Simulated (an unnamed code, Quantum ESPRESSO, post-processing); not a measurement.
# honeycomb CdO, 1 layer in a field-effect set-up, part 4 of 7

Wanted: induced charge and band edges of honeycomb CdO, 1 layer beside a charged plate.

Quantum ESPRESSO 7.5; plane-wave DFT, PBE, GBRV ultrasoft pseudopotentials; geometry by the unnamed code with PAW datasets.

So far. Step 3 (SCF with pw.x: neutral sheet, no gate): The run needed 14 iterations to bring the estimated error under 1e-07 Ry. Step 6 (Bands along a path: neutral sheet, no gate): Along this path the valence top lies at Γ and the conduction bottom at Γ.

### Step 7. Ground state: charge 0.0235 e against a gate

gate = .true. adds a charged plate at zgate that balances tot_charge; a barrier (block_1 to block_2, block_height) keeps the electrons off it, and dipfield leaves the far side free of field. Negative tot_charge adds electrons. The total energies that the log prints beside a gate are not used here.

g1.in reads:

```
&control
  prefix = 'g1'
  outdir = './out'
  pseudo_dir = './pseudo'
  calculation = 'scf'
  tprnfor = .true.
  tefield = .true.
  dipfield = .true.
  gate = .true.
/
&system
  ibrav = 0
  nat = 2
  ntyp = 2
  ecutwfc = 40
  ecutrho = 200
  occupations = 'smearing'
  smearing = 'fd'
  degauss = 0.004
  edir = 3
  emaxpos = 0.251636
  eopreg = 0.01
  eamp = 0.0
  zgate = 0.263636
  block = .true.
  block_1 = 0.172727
  block_2 = 0.354545
  block_height = 2.0
  tot_charge = 0.0235
  nbnd = 15
/
&electrons
  conv_thr = 1e-07
  mixing_beta = 0.4
  electron_maxstep = 120
  mixing_mode = 'local-TF'
  startingpot = 'file'
/
ATOMIC_SPECIES
  O   15.9990  o_pbe_v1.2.uspp.F.UPF
  Cd  112.4140  cd_pbe_v1.uspp.F.UPF
CELL_PARAMETERS angstrom
  3.66607671980194 0.00000000000000 0.00000000000000
  -1.83303835990097 3.17491557157121 -0.00000000000000
  0.00000000000000 -0.00000000000000 22.00000000000000
ATOMIC_POSITIONS crystal
  O   0.666666666667 0.333333333333 0.499999880771
  Cd  0.333333333333 0.666666666667 0.500000119229
K_POINTS automatic
  12 12 1 0 0 0
```

Launch:

```bash
$ cp -r out/g0.save out/g1.save
$ OMP_NUM_THREADS=1 mpirun -n 4 pw.x -nk 4 -in g1.in > g1.out
```

The log of the run:

```text
[banner, memory and clock lines left out]
Program PWSCF v.7.5 starts
[citation notice left out]

[...]
Message from routine setup:
[...]
bravais-lattice index     =            0
     lattice parameter (alat)  =       6.9279  a.u.
     unit-cell volume          =    1728.0369 (a.u.)^3
     number of atoms/cell      =            2
     number of atomic types    =            2
     number of electrons       =        17.98
     number of Kohn-Sham states=           15
     kinetic-energy cutoff     =      40.0000  Ry
     charge density cutoff     =     200.0000  Ry
     scf convergence threshold =      1.0E-07
     mixing beta               =       0.4000
     number of iterations used =            8  local-TF  mixing
     Exchange-correlation= SLA  PW   PBE  PBE
                           (   1   4   3   4   0   0   0)

[...]
PseudoPot. # 1 for O  read from file:
     ./pseudo/o_pbe_v1.2.uspp.F.UPF
     Pseudo is Ultrasoft + core correction, Zval =  6.0
     Generated by new atomic code, or converted to UPF format
     Using radial grid of  737 points,  5 beta functions with:
                l(1) =   0
                l(2) =   0
                l(3) =   1
                l(4) =   1
                l(5) =   2
     Q(r) pseudized with  8 coefficients,  rinner =    0.900   0.900   0.900
                                                       0.900   0.900

     PseudoPot. # 2 for Cd read from file:
     ./pseudo/cd_pbe_v1.uspp.F.UPF
     Pseudo is Ultrasoft + core correction, Zval = 12.0
     Generated by new atomic code, or converted to UPF format
     Using radial grid of  889 points,  6 beta functions with:
                l(1) =   0
                l(2) =   0
                l(3) =   1
                l(4) =   1
                l(5) =   2
                l(6) =   2
     Q(r) pseudized with  6 coefficients,  rinner =    1.000   1.000   1.000
                                                       1.000   1.000

     atomic species   valence    mass     pseudopotential
     O                 6.00    15.99900     O ( 1.00)
     Cd               12.00   112.41400     Cd( 1.00)

      6 Sym. Ops. (no inversion) found

                                    s                        frac. trans.

      isym =  1     identity

 cryst.   s( 1) = (     1          0          0      )
                  (     0          1          0      )
                  (     0          0          1      )

 cart.    s( 1) = (  1.0000000  0.0000000  0.0000000 )
                  (  0.0000000  1.0000000  0.0000000 )
                  (  0.0000000  0.0000000  1.0000000 )

      isym =  2     120 deg rotation - cryst. axis [0,0,1]

 cryst.   s( 2) = (     0          1          0      )
                  (    -1         -1          0      )
                  (     0          0          1      )

 cart.    s( 2) = ( -0.5000000 -0.8660254  0.0000000 )
                  (  0.8660254 -0.5000000  0.0000000 )
                  (  0.0000000  0.0000000  1.0000000 )

      isym =  3     120 deg rotation - cryst. axis [0,0,-1]

 cryst.   s( 3) = (    -1         -1          0      )
                  (     1          0          0      )
                  (     0          0          1      )

 cart.    s( 3) = ( -0.5000000  0.8660254  0.0000000 )
                  ( -0.8660254 -0.5000000  0.0000000 )
                  (  0.0000000  0.0000000  1.0000000 )

      isym =  4     inv. 180 deg rotation - cart. axis [1,0,0]

 cryst.   s( 4) = (    -1          0          0      )
                  (     1          1          0      )
                  (     0          0          1      )

 cart.    s( 4) = ( -1.0000000  0.0000000  0.0000000 )
                  (  0.0000000  1.0000000  0.0000000 )
                  (  0.0000000  0.0000000  1.0000000 )

      isym =  5     inv. 180 deg rotation - cryst. axis [0,1,0]

 cryst.   s( 5) = (     1          1          0      )
                  (     0         -1          0      )
                  (     0          0          1      )

 cart.    s( 5) = (  0.5000000  0.8660254  0.0000000 )
                  (  0.8660254 -0.5000000  0.0000000 )
                  (  0.0000000  0.0000000  1.0000000 )

      isym =  6     inv. 180 deg rotation - cryst. axis [1,1,0]

 cryst.   s( 6) = (     0         -1          0      )
                  (    -1          0          0      )
                  (     0          0          1      )

 cart.    s( 6) = (  0.5000000 -0.8660254  0.0000000 )
                  ( -0.8660254 -0.5000000  0.0000000 )
                  (  0.0000000  0.0000000  1.0000000 )

[...]
number of k points=    19  Fermi-Dirac smearing, width (Ry)=  0.0040
[...]
Dense  grid:    82615 G-vectors     FFT dimensions: (  32,  32, 192)

     Smooth grid:    58895 G-vectors     FFT dimensions: (  27,  27, 180)

     Adding charged plate to compensate the charge of the system - add_gatefield
     see PRB 89, 245406 (2014), works only for 2D systems perpendicular to z
                                i.e. 3rd lattice vector is (0,0,c)

        prefactor of the potential in [Ha a.u.]:     0.003552
               position of the gate within cell:     0.26364
         ion-gate + gate-gate contribution to the total energy:     0.960796
                         gate-gate contribution:     0.000578

        Adding potential to prevent charge spilling into region of the gate
[...]
Dipole                0.1589 Ry au,          0.4039 Debye
[...]
total energy              =    -146.08765612 Ry
     estimated scf accuracy    <       0.00003893 Ry

     iteration #  5     ecut=    40.00 Ry     beta= 0.40
[...]
[...]
------------------
[...]
negative rho (up, down):  2.344E-02 0.000E+00

[...]
Dipole                0.1487 Ry au,          0.3778 Debye
[...]
total energy              =    -146.08767001 Ry
     estimated scf accuracy    <       0.00002614 Ry

     iteration #  6     ecut=    40.00 Ry     beta= 0.40
[...]
[...]
------------------
[...]
negative rho (up, down):  2.337E-02 0.000E+00

[...]
Dipole                0.1479 Ry au,          0.3759 Debye
[...]
total energy              =    -146.08767342 Ry
     estimated scf accuracy    <       0.00001341 Ry

[...]
iteration # 10     ecut=    40.00 Ry     beta= 0.40
[...]
[...]
------------------
[...]
negative rho (up, down):  2.356E-02 0.000E+00

[...]
Dipole                0.1722 Ry au,          0.4378 Debye
[...]
total energy              =    -146.08767217 Ry
     estimated scf accuracy    <       0.00000097 Ry

     iteration # 11     ecut=    40.00 Ry     beta= 0.40
[...]
[...]
------------------
[...]
negative rho (up, down):  2.361E-02 0.000E+00

[...]
Dipole                0.1731 Ry au,          0.4400 Debye
[...]
total energy              =    -146.08767207 Ry
     estimated scf accuracy    <       0.00000030 Ry

     iteration # 12     ecut=    40.00 Ry     beta= 0.40
[...]
[...]
------------------
[...]
negative rho (up, down):  2.360E-02 0.000E+00

[...]
Dipole                0.1731 Ry au,          0.4401 Debye
[...]
total energy              =    -146.08767214 Ry
     estimated scf accuracy    <       0.00000025 Ry

     iteration # 13     ecut=    40.00 Ry     beta= 0.40
[...]
[...]
------------------
[...]
negative rho (up, down):  2.362E-02 0.000E+00

[...]
Dipole                0.1728 Ry au,          0.4392 Debye
[...]
End of self-consistent calculation

          k = 0.0000 0.0000 0.0000 (  7301 PWs)   bands (ev):

   -20.2499 -11.0484 -11.0484 -10.1221 -10.1221 -10.0626  -5.3981  -3.6498
    -3.6498  -2.7938   0.6235   1.1178   1.7561   2.6079   3.6721

     occupation numbers
     1.0000   1.0000   1.0000   1.0000   1.0000   1.0000   1.0000   0.5211
     0.5211   0.0000   0.0000   0.0000   0.0000   0.0000   0.0000

          k = 0.0000 0.0962 0.0000 (  7298 PWs)   bands (ev):

   -20.2338 -11.0384 -11.0068 -10.1474 -10.1247 -10.0469  -5.3255  -4.0847
    -3.7544  -2.3660   0.6991   1.2114   1.8441   2.6996   3.7745

     occupation numbers
     1.0000   1.0000   1.0000   1.0000   1.0000   1.0000   1.0000   0.9997
     0.8815   0.0000   0.0000   0.0000   0.0000   0.0000   0.0000

[...]
the Fermi energy is    -3.6452 ev

!    total energy              =    -146.08767208 Ry
     estimated scf accuracy    <       0.00000005 Ry
     smearing contrib. (-TS)   =      -0.00020794 Ry
     internal energy E=F+TS    =    -146.08746414 Ry

     The total energy is F=E-TS. E is the sum of the following terms:
     one-electron contribution =    -613.65075922 Ry
     hartree contribution      =     315.40498873 Ry
     xc contribution           =     -46.63614912 Ry
     ewald contribution        =     197.83344200 Ry
     electric field correction =       0.00021714 Ry
     gate field correction     =       0.96079631 Ry

     convergence has been achieved in  13 iterations

     negative rho (up, down):  2.362E-02 0.000E+00

     Forces acting on atoms (cartesian axes, Ry/au):

     atom    1 type  1   force =     0.00000000    0.00000000    0.00234188
     atom    2 type  2   force =     0.00000000    0.00000000   -0.00234188
     The non-local contrib.  to forces
     atom    1 type  1   force =     0.00000000   -0.00000000    0.01927862
     atom    2 type  2   force =     0.00000000    0.00000000   -0.00250970
     The ionic contribution  to forces
     atom    1 type  1   force =    -0.00000000    0.00000000   -0.00008901
     atom    2 type  2   force =     0.00000000   -0.00000000    0.00008901
     The local contribution  to forces
     atom    1 type  1   force =    -0.00000000    0.00000000    0.02100905
     atom    2 type  2   force =     0.00000000   -0.00000000    0.07572916
     The core correction contribution to forces
     atom    1 type  1   force =    -0.00000000    0.00000000   -0.00015537
     atom    2 type  2   force =     0.00000000   -0.00000000    0.00051277
     The Hubbard contrib.    to forces
     atom    1 type  1   force =     0.00000000    0.00000000    0.00000000
     atom    2 type  2   force =     0.00000000    0.00000000    0.00000000
     The SCF correction term to forces
     atom    1 type  1   force =    -0.00000001   -0.00000000   -0.00028671
     atom    2 type  2   force =     0.00000002    0.00000001   -0.00119240

     Gate contribution to forces:
     atom    1 type  1   force =     0.00000000   -0.00000000   -0.02247669
     atom    2 type  2   force =     0.00000000   -0.00000000   -0.04495335

     Total force =     0.003312     Total SCF correction =     0.001226
     SCF correction compared to forces is large: reduce conv_thr to get better values

[...]
```

This step gave:

* Fermi energy: -3.645 eV

The run needed 13 iterations to bring the estimated error under 1e-07 Ry.

### Step 8. Density by pp.x

g1.rho.in reads:

```
&inputpp
  prefix = 'g1'
  outdir = './out'
  filplot = 'g1.rho.dat'
  plot_num = 0
/
```

Launch:

```bash
$ OMP_NUM_THREADS=1 mpirun -n 4 pp.x -in g1.rho.in > g1.rho.out
```

Numbers from this step:

```
electrons by integration : 17.98 e
```

The density integrates to 17.977 electrons, as the 17.98 of the input ask.

### Step 9. Potential by pp.x

The potential should show the barrier, the kink at the plate, the step of the dipole correction and a flat far side.

g1.pot.in reads:

```
&inputpp
  prefix = 'g1'
  outdir = './out'
  filplot = 'g1.pot.dat'
  plot_num = 11
/
```

Launch:

```bash
$ OMP_NUM_THREADS=1 mpirun -n 4 pp.x -in g1.pot.in > g1.pot.out
```

The log of the run:

```text
[banner, memory and clock lines left out]
Program POST-PROC v.7.5 starts
[citation notice left out]

[...]
./out/g1.save/

[...]
negative rho (up, down):  2.362E-02 0.000E+00

     Adding external electric field

     Computed dipole along edir(3) :
        Dipole                0.1728 Ry au,          0.4392 Debye
        Dipole field          0.0013 Ry au,

        Potential amp.       -0.1034 Ry
        Total length         41.1582 bohr

     Calling punch_plot, plot_num =  11

     Adding external electric field

     Computed dipole along edir(3) :
        Dipole                0.1728 Ry au,          0.4392 Debye
        Dipole field          0.0013 Ry au,

        Potential amp.       -0.1034 Ry
        Total length         41.1582 bohr

     Writing data to file  g1.pot.dat
     Message from routine chdens:
     namelist plot not found or invalid, exiting
```

Electrostatic potential energy of an electron, with the sawtooth; zero at the Fermi level. Potential energy, planar mean against z:

z (Å), potential energy, planar mean (eV) and a bar from the least value:
```
        0        5.0 ###########
        1        5.0 ###########
        2        5.0 ###########
        3        5.0 ###########
        4       29.8 ############################
        5       32.2 #############################
        6       33.6 ##############################
        7       33.2 ##############################
        8        5.6 ############
        9        5.2 ############
       10        2.8 ##########
       11      -12.7 
       12        2.7 ##########
       13        4.9 ###########
       14        5.0 ###########
       15        5.0 ###########
       16        5.0 ###########
       17        5.0 ###########
       18        5.0 ###########
       19        5.0 ###########
       20        5.0 ###########
       21        5.0 ###########
```

### Step 10. Induced charge

Planar mean against z:

| z (Å) | planar mean (e/Å³) |
| --- | --- |
| 5 | -9.8e-8 |
| 6 | -1.4e-6 |
| 7 | -1.9e-5 |
| 8 | -1.3e-4 |
| 9 | -4.5e-4 |
| 10 | -0.00123 |
| 11 | -0.00157 |
| 12 | 1.5e-4 |
| 13 | 1.2e-5 |
| 14 | 6.6e-7 |
| 15 | 2.7e-8 |

The running integral, electrons below z by z:

| z (Å) | running integral, electrons below z (e/Å²) |
| --- | --- |
| 5.5 | -1.6e-7 |
| 6.0 | -5.9e-7 |
| 6.5 | -2.2e-6 |
| 7.0 | -8.3e-6 |
| 7.5 | -3.0e-5 |
| 8.0 | -8.1e-5 |
| 8.5 | -1.7e-4 |
| 9.0 | -3.5e-4 |
| 9.5 | -7.0e-4 |
| 10.0 | -0.00127 |
| 10.5 | -0.00168 |
| 11.0 | -0.00202 |
| 11.5 | -0.00217 |
| 12.0 | -0.00207 |
| 12.5 | -0.00203 |
| 13.0 | -0.00202 |
| 13.5 | -0.00202 |
| 14.0 | -0.00202 |
| 14.5 | -0.00202 |
| 15.0 | -0.00202 |
| 15.5 | -0.00202 |
| 16.0 | -0.00202 |
| 16.5 | -0.00202 |
| 17.0 | -0.00202 |
| 17.5 | -0.00202 |
| 18.0 | -0.00202 |
| 18.5 | -0.00202 |
| 19.0 | -0.00202 |
| 19.5 | -0.00202 |
| 20.0 | -0.00202 |
| 20.5 | -0.00202 |
| 21.0 | -0.00202 |
| 21.5 | -0.00202 |

[end of part 4 of 7]

[Logs are printed without paths, hosts, clocks, repeated set-up lines and the standing remarks that a program may print on its own settings, such as how far it seeks lower states.]

[Hosts, paths, dates, database ids (printed as entryN), source tags and the programs' standing remarks are cut or masked in the printed files.]

[Maps of the electrostatic potential energy from the unnamed code leave out the sawtooth potential of an applied field or a dipole correction, so their vacuum need not be flat; planar profiles and work functions include it.]
